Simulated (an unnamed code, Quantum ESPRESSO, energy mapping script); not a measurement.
# CrTe in the zinc-blende structure: J from the energies of magnetic orders

How strongly do the moments of CrTe in the zinc-blende structure couple under LDA+U (3.85 eV), QE, GBRV? The plan is to run several orders and fit a Heisenberg model.

Program: Quantum ESPRESSO 7.5. Level of theory: LDA with U = 3.85 eV on Cr d, ortho-atomic projectors; plane waves, U on orthogonalised atomic orbitals unless named otherwise, collinear spin, no spin–orbit coupling. Results are calculated unless marked as measured.

### Step 1. Starting point

Symmetry: F-43m, No. 216, cubic system. The conventional cell has a = 6.268 Å, b = 6.268 Å, c = 6.268 Å, α = 90.00°, β = 90.00°, γ = 90.00°. Cr has 4 Te at 2.71 Å nearest. Nearest to Te lie 4 Cr at 2.71 Å. zincblende prototype, lattice guessed from radii. Farther neighbours and most contacts between anions are not listed.

This cell was built for the study (zincblende prototype, lattice guessed from radii), not taken from an experiment; the compound need not form in this structure.

The cell was relaxed beforehand in the unnamed code under PBEsol with U = 3.68 eV on Cr d, ortho-atomic projectors, from parallel moments.

The U corrects the self-interaction that lets semilocal functionals spread d and f electrons too far. Its value here is typed, not computed. These runs use Quantum ESPRESSO.

### Step 2. Order 1: parallel, cell A of 4 atoms

Each cell gets its own parallel run on the same mesh, so that most of the mesh error cancels in the differences.

The potential files are GBRV's for LDA; pw.x takes the functional from them.

The input, pw.in:

```
&control
  calculation = 'scf'
  prefix = 'pw'
  outdir = './tmp/'
  pseudo_dir = './pseudo/'
  verbosity = 'low'
/
&system
  ibrav = 0
  nat = 4
  ntyp = 2
  ecutwfc = 45
  ecutrho = 360
  nbnd = 35
  occupations = 'smearing'
  smearing = 'fd'
  degauss = 0.00367493
  nspin = 2
  starting_magnetization(1) = 0.2143
/
&electrons
  conv_thr = 1.0e-08
  electron_maxstep = 120
  mixing_beta = 0.3
  mixing_mode = 'plain'
/
ATOMIC_SPECIES
  Cr 51.9961 Cr.upf
  Te 127.6000 Te.upf
CELL_PARAMETERS angstrom
  0.00000000 -3.13401183 -3.13401183
  -3.13401183 0.00000000 -3.13401183
  3.13401183 3.13401183 -6.26802366
ATOMIC_POSITIONS crystal
  Cr 0.50000000 0.50000000 0.50000000
  Cr 0.00000000 0.00000000 0.00000000
  Te 0.12500000 0.12500000 0.62500000
  Te 0.62500000 0.62500000 0.12500000
K_POINTS automatic
  8 8 8 0 0 0
HUBBARD {ortho-atomic}
U Cr-3d 3.85
```

On the command line:

```sh
$ OMP_NUM_THREADS=1 mpirun -n 8 pw.x -nk 8 -in pw.in > pw.out
```

The program printed:

```text
Program PWSCF v.7.5 starts
[...]
unit-cell volume          =     830.9186 (a.u.)^3
     number of atoms/cell      =            4
[...]
number of electrons       =        40.00
     number of Kohn-Sham states=           35
     kinetic-energy cutoff     =      45.0000  Ry
     charge density cutoff     =     360.0000  Ry
     scf convergence threshold =      1.0E-08
[...]
Exchange-correlation= SLA  PZ   NOGX NOGC
[...]
Hubbard projectors: ortho-atomic
     Hubbard parameters of DFT+U (Dudarev formulation) in eV:
[...]
atomic species   magnetization
[...]
6 Sym. Ops. (no inversion) found
[...]
number of k points=    65  Fermi-Dirac smearing, width (Ry)=  0.0037
[...]
Number of occupied Hubbard levels =    6.8000
     Atomic wfc used for Hubbard projectors are orthogonalized
[...]
iteration #  1     ecut=    45.00 Ry     beta= 0.30
[...]
Number of occupied Hubbard levels =    7.5781
[...]
total energy              =    -403.10446037 Ry
     estimated scf accuracy    <       1.85790790 Ry
     total magnetization       =     7.75 Bohr mag/cell
     absolute magnetization    =     7.93 Bohr mag/cell
     iteration #  2     ecut=    45.00 Ry     beta= 0.30
[...]
total energy              =    -403.60383333 Ry
     estimated scf accuracy    <       0.46869583 Ry
     total magnetization       =     8.00 Bohr mag/cell
     absolute magnetization    =     9.23 Bohr mag/cell
     iteration #  3     ecut=    45.00 Ry     beta= 0.30
[...]
total energy              =    -403.67170981 Ry
     estimated scf accuracy    <       0.06088767 Ry
     total magnetization       =     8.00 Bohr mag/cell
     absolute magnetization    =     9.01 Bohr mag/cell
     iteration #  4     ecut=    45.00 Ry     beta= 0.30
[...]
total energy              =    -403.68305551 Ry
     estimated scf accuracy    <       0.00727419 Ry
     total magnetization       =     8.00 Bohr mag/cell
     absolute magnetization    =     9.16 Bohr mag/cell
     iteration #  5     ecut=    45.00 Ry     beta= 0.30
[...]
total energy              =    -403.68408812 Ry
     estimated scf accuracy    <       0.00233596 Ry
     total magnetization       =     8.00 Bohr mag/cell
     absolute magnetization    =     9.32 Bohr mag/cell
     iteration #  6     ecut=    45.00 Ry     beta= 0.30
[...]
total energy              =    -403.68450525 Ry
     estimated scf accuracy    <       0.00110754 Ry
     total magnetization       =     8.00 Bohr mag/cell
     absolute magnetization    =     9.33 Bohr mag/cell
     iteration #  7     ecut=    45.00 Ry     beta= 0.30
[...]
total energy              =    -403.68467511 Ry
     estimated scf accuracy    <       0.00006015 Ry
     total magnetization       =     8.00 Bohr mag/cell
     absolute magnetization    =     9.36 Bohr mag/cell
     iteration #  8     ecut=    45.00 Ry     beta= 0.30
[...]
total energy              =    -403.68468441 Ry
     estimated scf accuracy    <       0.00000987 Ry
     total magnetization       =     8.00 Bohr mag/cell
     absolute magnetization    =     9.37 Bohr mag/cell
     iteration #  9     ecut=    45.00 Ry     beta= 0.30
[...]
total energy              =    -403.68468668 Ry
     estimated scf accuracy    <       0.00000156 Ry
     total magnetization       =     8.00 Bohr mag/cell
     absolute magnetization    =     9.38 Bohr mag/cell
     iteration # 10     ecut=    45.00 Ry     beta= 0.30
[...]
total energy              =    -403.68468740 Ry
     estimated scf accuracy    <       0.00000019 Ry
     total magnetization       =     8.00 Bohr mag/cell
     absolute magnetization    =     9.38 Bohr mag/cell
     iteration # 11     ecut=    45.00 Ry     beta= 0.30
[...]
total energy              =    -403.68468745 Ry
     estimated scf accuracy    <       0.00000001 Ry
     total magnetization       =     8.00 Bohr mag/cell
     absolute magnetization    =     9.38 Bohr mag/cell
     iteration # 12     ecut=    45.00 Ry     beta= 0.30
[...]
Magnetic moment per site  (integrated on atomic sphere of radius R)
     atom   1 (R=0.253)  charge= 12.4573  magn=  3.8729
     atom   2 (R=0.253)  charge= 12.4573  magn=  3.8729
     atom   3 (R=0.253)  charge=  3.2492  magn= -0.2457
     atom   4 (R=0.253)  charge=  3.2492  magn= -0.2457
     End of self-consistent calculation
     =================== HUBBARD OCCUPATIONS ===================
     ------------------------ ATOM    1 ------------------------
     Tr[ns(  1)] (up, down, total) =   4.44794  0.16267  4.61062
     Atomic magnetic moment for atom   1 =   4.28527
     SPIN  1
     eigenvalues:
       0.850  0.850  0.851  0.949  0.949
     eigenvectors (columns):
       0.001  0.000 -0.000  0.348 -0.938
      -0.183 -0.796  0.577  0.001 -0.000
      -0.597  0.557  0.577 -0.001 -0.001
      -0.000  0.001  0.000  0.938  0.348
       0.781  0.239  0.577 -0.000  0.001
     occupation matrix ns (before diag.):
       0.949  0.000  0.000 -0.000 -0.000
       0.000  0.850  0.001  0.000  0.001
       0.000  0.001  0.850 -0.000  0.001
      -0.000  0.000 -0.000  0.949 -0.000
[...]
SPIN  2
     eigenvalues:
[...]
eigenvectors (columns):
[...]
occupation matrix ns (before diag.):
[...]
------------------------ ATOM    2 ------------------------
     Tr[ns(  2)] (up, down, total) =   4.44794  0.16267  4.61061
     Atomic magnetic moment for atom   2 =   4.28527
     SPIN  1
     eigenvalues:
[...]
eigenvectors (columns):
[...]
occupation matrix ns (before diag.):
[...]
SPIN  2
     eigenvalues:
[...]
eigenvectors (columns):
[...]
occupation matrix ns (before diag.):
       0.015 -0.000 -0.000 -0.000  0.000
      -0.000  0.044 -0.000 -0.000 -0.000
      -0.000 -0.000  0.044  0.000 -0.000
      -0.000 -0.000  0.000  0.015 -0.000
       0.000 -0.000 -0.000 -0.000  0.044
     Number of occupied Hubbard levels =    9.2212
     Number of k-points >= 100: set verbosity='high' to print the bands.
     the Fermi energy is     5.3190 ev
!    total energy              =    -403.68468745 Ry
     estimated scf accuracy    <          2.4E-09 Ry
     smearing contrib. (-TS)   =      -0.00143863 Ry
     internal energy E=F+TS    =    -403.68324882 Ry
     The total energy is F=E-TS. E is the sum of the following terms:
     one-electron contribution =    -274.05533328 Ry
     hartree contribution      =     146.07495142 Ry
     xc contribution           =     -73.53095129 Ry
     ewald contribution        =    -202.35181373 Ry
     Hubbard energy            =       0.17989806 Ry
     total magnetization       =     8.00 Bohr mag/cell
     absolute magnetization    =     9.38 Bohr mag/cell
     convergence has been achieved in  12 iterations
=------------------------------------------------------------------------------=
   JOB DONE.
=------------------------------------------------------------------------------=
```

Wall time 46 s (8 MPI ranks of Arm Neoverse V2, shared host); peak memory 1.5 GiB.

Spin moment in the sphere by atom:

| atom | spin moment in the sphere (μB) |
| --- | --- |
| Cr1 | 3.87 |
| Cr2 | 3.87 |
| Te3 | -0.25 |
| Te4 | -0.25 |

The run ends ferromagnetic.

### Step 3. Run 2 (compensated +−; cell A, 4 atoms)

This order reverses 6 of the 12 neighbours at 4.43 Å and 6 of the 6 neighbours at 6.27 Å, counted for an average magnetic atom.

Changes to pw.in since step 2:

```diff
@@ -10,6 +10,6 @@
   nat = 4
-  ntyp = 2
+  ntyp = 3
   ecutwfc = 45
   ecutrho = 360
-  nbnd = 35
+  nbnd = 31
   occupations = 'smearing'
@@ -19,2 +19,3 @@
   starting_magnetization(1) = 0.2143
+  starting_magnetization(2) = -0.2143
 /
@@ -27,3 +28,4 @@
 ATOMIC_SPECIES
-  Cr 51.9961 Cr.upf
+  Cr1 51.9961 Cr.upf
+  Cr2 51.9961 Cr.upf
   Te 127.6000 Te.upf
@@ -34,4 +36,4 @@
 ATOMIC_POSITIONS crystal
-  Cr 0.50000000 0.50000000 0.50000000
-  Cr 0.00000000 0.00000000 0.00000000
+  Cr1 0.50000000 0.50000000 0.50000000
+  Cr2 0.00000000 0.00000000 0.00000000
   Te 0.12500000 0.12500000 0.62500000
@@ -41,2 +43,3 @@
 HUBBARD {ortho-atomic}
-U Cr-3d 3.85
+U Cr1-3d 3.85
+U Cr2-3d 3.85
```

The program printed:

```text
[banner, memory and clock lines left out]
Program PWSCF v.7.5 starts
[...]
unit-cell volume          =     830.9186 (a.u.)^3
     number of atoms/cell      =            4
[...]
number of electrons       =        40.00
     number of Kohn-Sham states=           31
     kinetic-energy cutoff     =      45.0000  Ry
     charge density cutoff     =     360.0000  Ry
     scf convergence threshold =      1.0E-08
[...]
Exchange-correlation= SLA  PZ   NOGX NOGC
[...]
Hubbard projectors: ortho-atomic
     Hubbard parameters of DFT+U (Dudarev formulation) in eV:
[...]
atomic species   magnetization
[...]
6 Sym. Ops. (no inversion) found
[...]
number of k points=    65  Fermi-Dirac smearing, width (Ry)=  0.0037
[...]
Number of occupied Hubbard levels =    6.8000
     Atomic wfc used for Hubbard projectors are orthogonalized
[...]
iteration #  1     ecut=    45.00 Ry     beta= 0.30
[...]
Number of occupied Hubbard levels =    7.4226
[...]
total energy              =    -402.98503001 Ry
     estimated scf accuracy    <       2.13068977 Ry
     total magnetization       =    -0.00 Bohr mag/cell
     absolute magnetization    =     7.28 Bohr mag/cell
     iteration #  2     ecut=    45.00 Ry     beta= 0.30
[...]
total energy              =    -403.56543744 Ry
     estimated scf accuracy    <       0.58847199 Ry
     total magnetization       =    -0.00 Bohr mag/cell
     absolute magnetization    =     9.07 Bohr mag/cell
     iteration #  3     ecut=    45.00 Ry     beta= 0.30
[...]
total energy              =    -403.63760446 Ry
     estimated scf accuracy    <       0.07568590 Ry
     total magnetization       =    -0.00 Bohr mag/cell
     absolute magnetization    =     8.75 Bohr mag/cell
[...]
total energy              =    -403.65519300 Ry
[...]
iteration # 14     ecut=    45.00 Ry     beta= 0.30
[...]
total energy              =    -403.65519301 Ry
     estimated scf accuracy    <       0.00000001 Ry
     total magnetization       =     0.00 Bohr mag/cell
     absolute magnetization    =     9.13 Bohr mag/cell
     iteration # 15     ecut=    45.00 Ry     beta= 0.30
[...]
Magnetic moment per site  (integrated on atomic sphere of radius R)
     atom   1 (R=0.253)  charge= 12.4510  magn=  3.8571
     atom   2 (R=0.253)  charge= 12.4510  magn= -3.8571
     atom   3 (R=0.253)  charge=  3.2497  magn= -0.1558
     atom   4 (R=0.253)  charge=  3.2497  magn=  0.1558
     End of self-consistent calculation
     =================== HUBBARD OCCUPATIONS ===================
     ------------------------ ATOM    1 ------------------------
     Tr[ns(  1)] (up, down, total) =   4.43472  0.16459  4.59930
     Atomic magnetic moment for atom   1 =   4.27013
     SPIN  1
     eigenvalues:
       0.813  0.813  0.894  0.957  0.957
     eigenvectors (columns):
      -0.008 -0.002 -0.000  0.364 -0.931
       0.189  0.794  0.577  0.007 -0.001
[...]
occupation matrix ns (before diag.):
[...]
SPIN  2
     eigenvalues:
[...]
eigenvectors (columns):
[...]
occupation matrix ns (before diag.):
[...]
------------------------ ATOM    2 ------------------------
     Tr[ns(  2)] (up, down, total) =   0.16459  4.43472  4.59930
     Atomic magnetic moment for atom   2 =  -4.27013
     SPIN  1
     eigenvalues:
[...]
eigenvectors (columns):
[...]
occupation matrix ns (before diag.):
[...]
SPIN  2
     eigenvalues:
[...]
eigenvectors (columns):
[...]
occupation matrix ns (before diag.):
[...]
-0.000  0.001 -0.001  0.957 -0.000
      -0.001  0.027  0.027 -0.000  0.840
     Number of occupied Hubbard levels =    9.1986
     Number of k-points >= 100: set verbosity='high' to print the bands.
     the Fermi energy is     5.1992 ev
!    total energy              =    -403.65519301 Ry
     estimated scf accuracy    <          9.6E-10 Ry
     smearing contrib. (-TS)   =      -0.00203561 Ry
     internal energy E=F+TS    =    -403.65315740 Ry
     The total energy is F=E-TS. E is the sum of the following terms:
     one-electron contribution =    -273.94672172 Ry
     hartree contribution      =     145.98302650 Ry
     xc contribution           =     -73.51837114 Ry
     ewald contribution        =    -202.35181373 Ry
     Hubbard energy            =       0.18072269 Ry
     total magnetization       =    -0.00 Bohr mag/cell
     absolute magnetization    =     9.13 Bohr mag/cell
     convergence has been achieved in  15 iterations
```

Wall time 54 s (8 MPI ranks); peak memory 1.5 GiB.

Spin moment in the sphere by atom:

```csv
atom,spin moment in the sphere (μB)
Cr1,3.86
Cr2,-3.86
Te3,-0.16
Te4,0.16
```

The run ends antiferromagnetic, 202.68 meV a magnetic atom above the parallel order of its cell (energies taken at zero occupation width, not the printed F).

### Step 4. Order 3: parallel, cell B of 4 atoms

A new cell needs its own zero of energy.

This run holds the same structure in another cell (c 7.677 → 6.268 Å, α 73.2 → 90.0°, β 73.2 → 90.0°, γ 60.0 → 90.0°).

The input, pw.in:

```
&control
  calculation = 'scf'
  prefix = 'pw'
  outdir = './tmp/'
  pseudo_dir = './pseudo/'
  verbosity = 'low'
/
&system
  ibrav = 0
  nat = 4
  ntyp = 2
  ecutwfc = 45
  ecutrho = 360
  nbnd = 35
  occupations = 'smearing'
  smearing = 'fd'
  degauss = 0.00367493
  nspin = 2
  starting_magnetization(1) = 0.2143
/
&electrons
  conv_thr = 1.0e-08
  electron_maxstep = 120
  mixing_beta = 0.3
  mixing_mode = 'plain'
/
ATOMIC_SPECIES
  Cr 51.9961 Cr.upf
  Te 127.6000 Te.upf
CELL_PARAMETERS angstrom
  0.00000000 -3.13401183 -3.13401183
  0.00000000 3.13401183 -3.13401183
  6.26802366 0.00000000 0.00000000
ATOMIC_POSITIONS crystal
  Cr 0.50000000 0.50000000 0.50000000
  Cr 0.00000000 0.00000000 0.00000000
  Te 0.00000000 0.50000000 0.75000000
  Te 0.50000000 0.00000000 0.25000000
K_POINTS automatic
  7 7 5 0 0 0
HUBBARD {ortho-atomic}
U Cr-3d 3.85
```

The program printed:

```text
[banner, memory and clock lines left out]
Program PWSCF v.7.5 starts
[...]
unit-cell volume          =     830.9186 (a.u.)^3
     number of atoms/cell      =            4
[...]
number of electrons       =        40.00
     number of Kohn-Sham states=           35
     kinetic-energy cutoff     =      45.0000  Ry
     charge density cutoff     =     360.0000  Ry
[...]
The total energy is F=E-TS. E is the sum of the following terms:
     one-electron contribution =    -274.05423040 Ry
     hartree contribution      =     146.07385671 Ry
     xc contribution           =     -73.53099494 Ry
     ewald contribution        =    -202.35181373 Ry
     Hubbard energy            =       0.17988710 Ry
     total magnetization       =     8.00 Bohr mag/cell
     absolute magnetization    =     9.38 Bohr mag/cell
     convergence has been achieved in  12 iterations
[key lines of the parts left out:]
!    total energy              =    -403.68481045 Ry
the Fermi energy is     5.3281 ev
```

It took 24 s on 8 MPI ranks; peak memory 1.2 GiB.

The run ends ferromagnetic. For each magnetic atom its energy differs from the parallel run of the first cell by -0.58 meV, an error that one common reference would have brought in.

### Step 5. Run 4 (compensated +−; cell B, 4 atoms)

This order reverses 8 of the 12 neighbours at 4.43 Å and 0 of the 6 neighbours at 6.27 Å, counted for an average magnetic atom.

Changes to pw.in since step 4:

```diff
@@ -10,6 +10,6 @@
   nat = 4
-  ntyp = 2
+  ntyp = 3
   ecutwfc = 45
   ecutrho = 360
-  nbnd = 35
+  nbnd = 31
   occupations = 'smearing'
@@ -19,2 +19,3 @@
   starting_magnetization(1) = 0.2143
+  starting_magnetization(2) = -0.2143
 /
@@ -27,3 +28,4 @@
 ATOMIC_SPECIES
-  Cr 51.9961 Cr.upf
+  Cr1 51.9961 Cr.upf
+  Cr2 51.9961 Cr.upf
   Te 127.6000 Te.upf
@@ -34,4 +36,4 @@
 ATOMIC_POSITIONS crystal
-  Cr 0.50000000 0.50000000 0.50000000
-  Cr 0.00000000 0.00000000 0.00000000
+  Cr1 0.50000000 0.50000000 0.50000000
+  Cr2 0.00000000 0.00000000 0.00000000
   Te 0.00000000 0.50000000 0.75000000
@@ -41,2 +43,3 @@
 HUBBARD {ortho-atomic}
-U Cr-3d 3.85
+U Cr1-3d 3.85
+U Cr2-3d 3.85
```

The program printed:

```text
[banner, memory and clock lines left out]
Program PWSCF v.7.5 starts
[...]
unit-cell volume          =     830.9186 (a.u.)^3
     number of atoms/cell      =            4
[...]
number of electrons       =        40.00
     number of Kohn-Sham states=           31
     kinetic-energy cutoff     =      45.0000  Ry
     charge density cutoff     =     360.0000  Ry
[...]
The total energy is F=E-TS. E is the sum of the following terms:
     one-electron contribution =    -273.92988558 Ry
     hartree contribution      =     145.97519873 Ry
     xc contribution           =     -73.51676549 Ry
     ewald contribution        =    -202.35181373 Ry
     Hubbard energy            =       0.18011602 Ry
     total magnetization       =     0.00 Bohr mag/cell
     absolute magnetization    =     8.95 Bohr mag/cell
     convergence has been achieved in  14 iterations
[key lines of the parts left out:]
!    total energy              =    -403.64519215 Ry
the Fermi energy is     5.1907 ev
```

Elapsed: 26 s, on 8 MPI ranks; peak memory 1.3 GiB.

The run ends antiferromagnetic, 271.31 meV a magnetic atom above the parallel order of its cell (energies taken at zero occupation width, not the printed F).

[end of part 1 of 2]

[Logs and program files are shortened in this print: banners, set-up blocks, solver, clock and traceback lines can be left out without a mark of their own.]

[Logs are printed without paths, hosts, clocks, repeated set-up lines and the standing remarks that a program may print on its own settings, such as how far it seeks lower states.]

[Hosts, paths, dates, database ids (printed as entryN), source tags and the programs' standing remarks are cut or masked in the printed files.]

[Where a cell is said to come from a database of computed structures, the database is the Materials Project.]
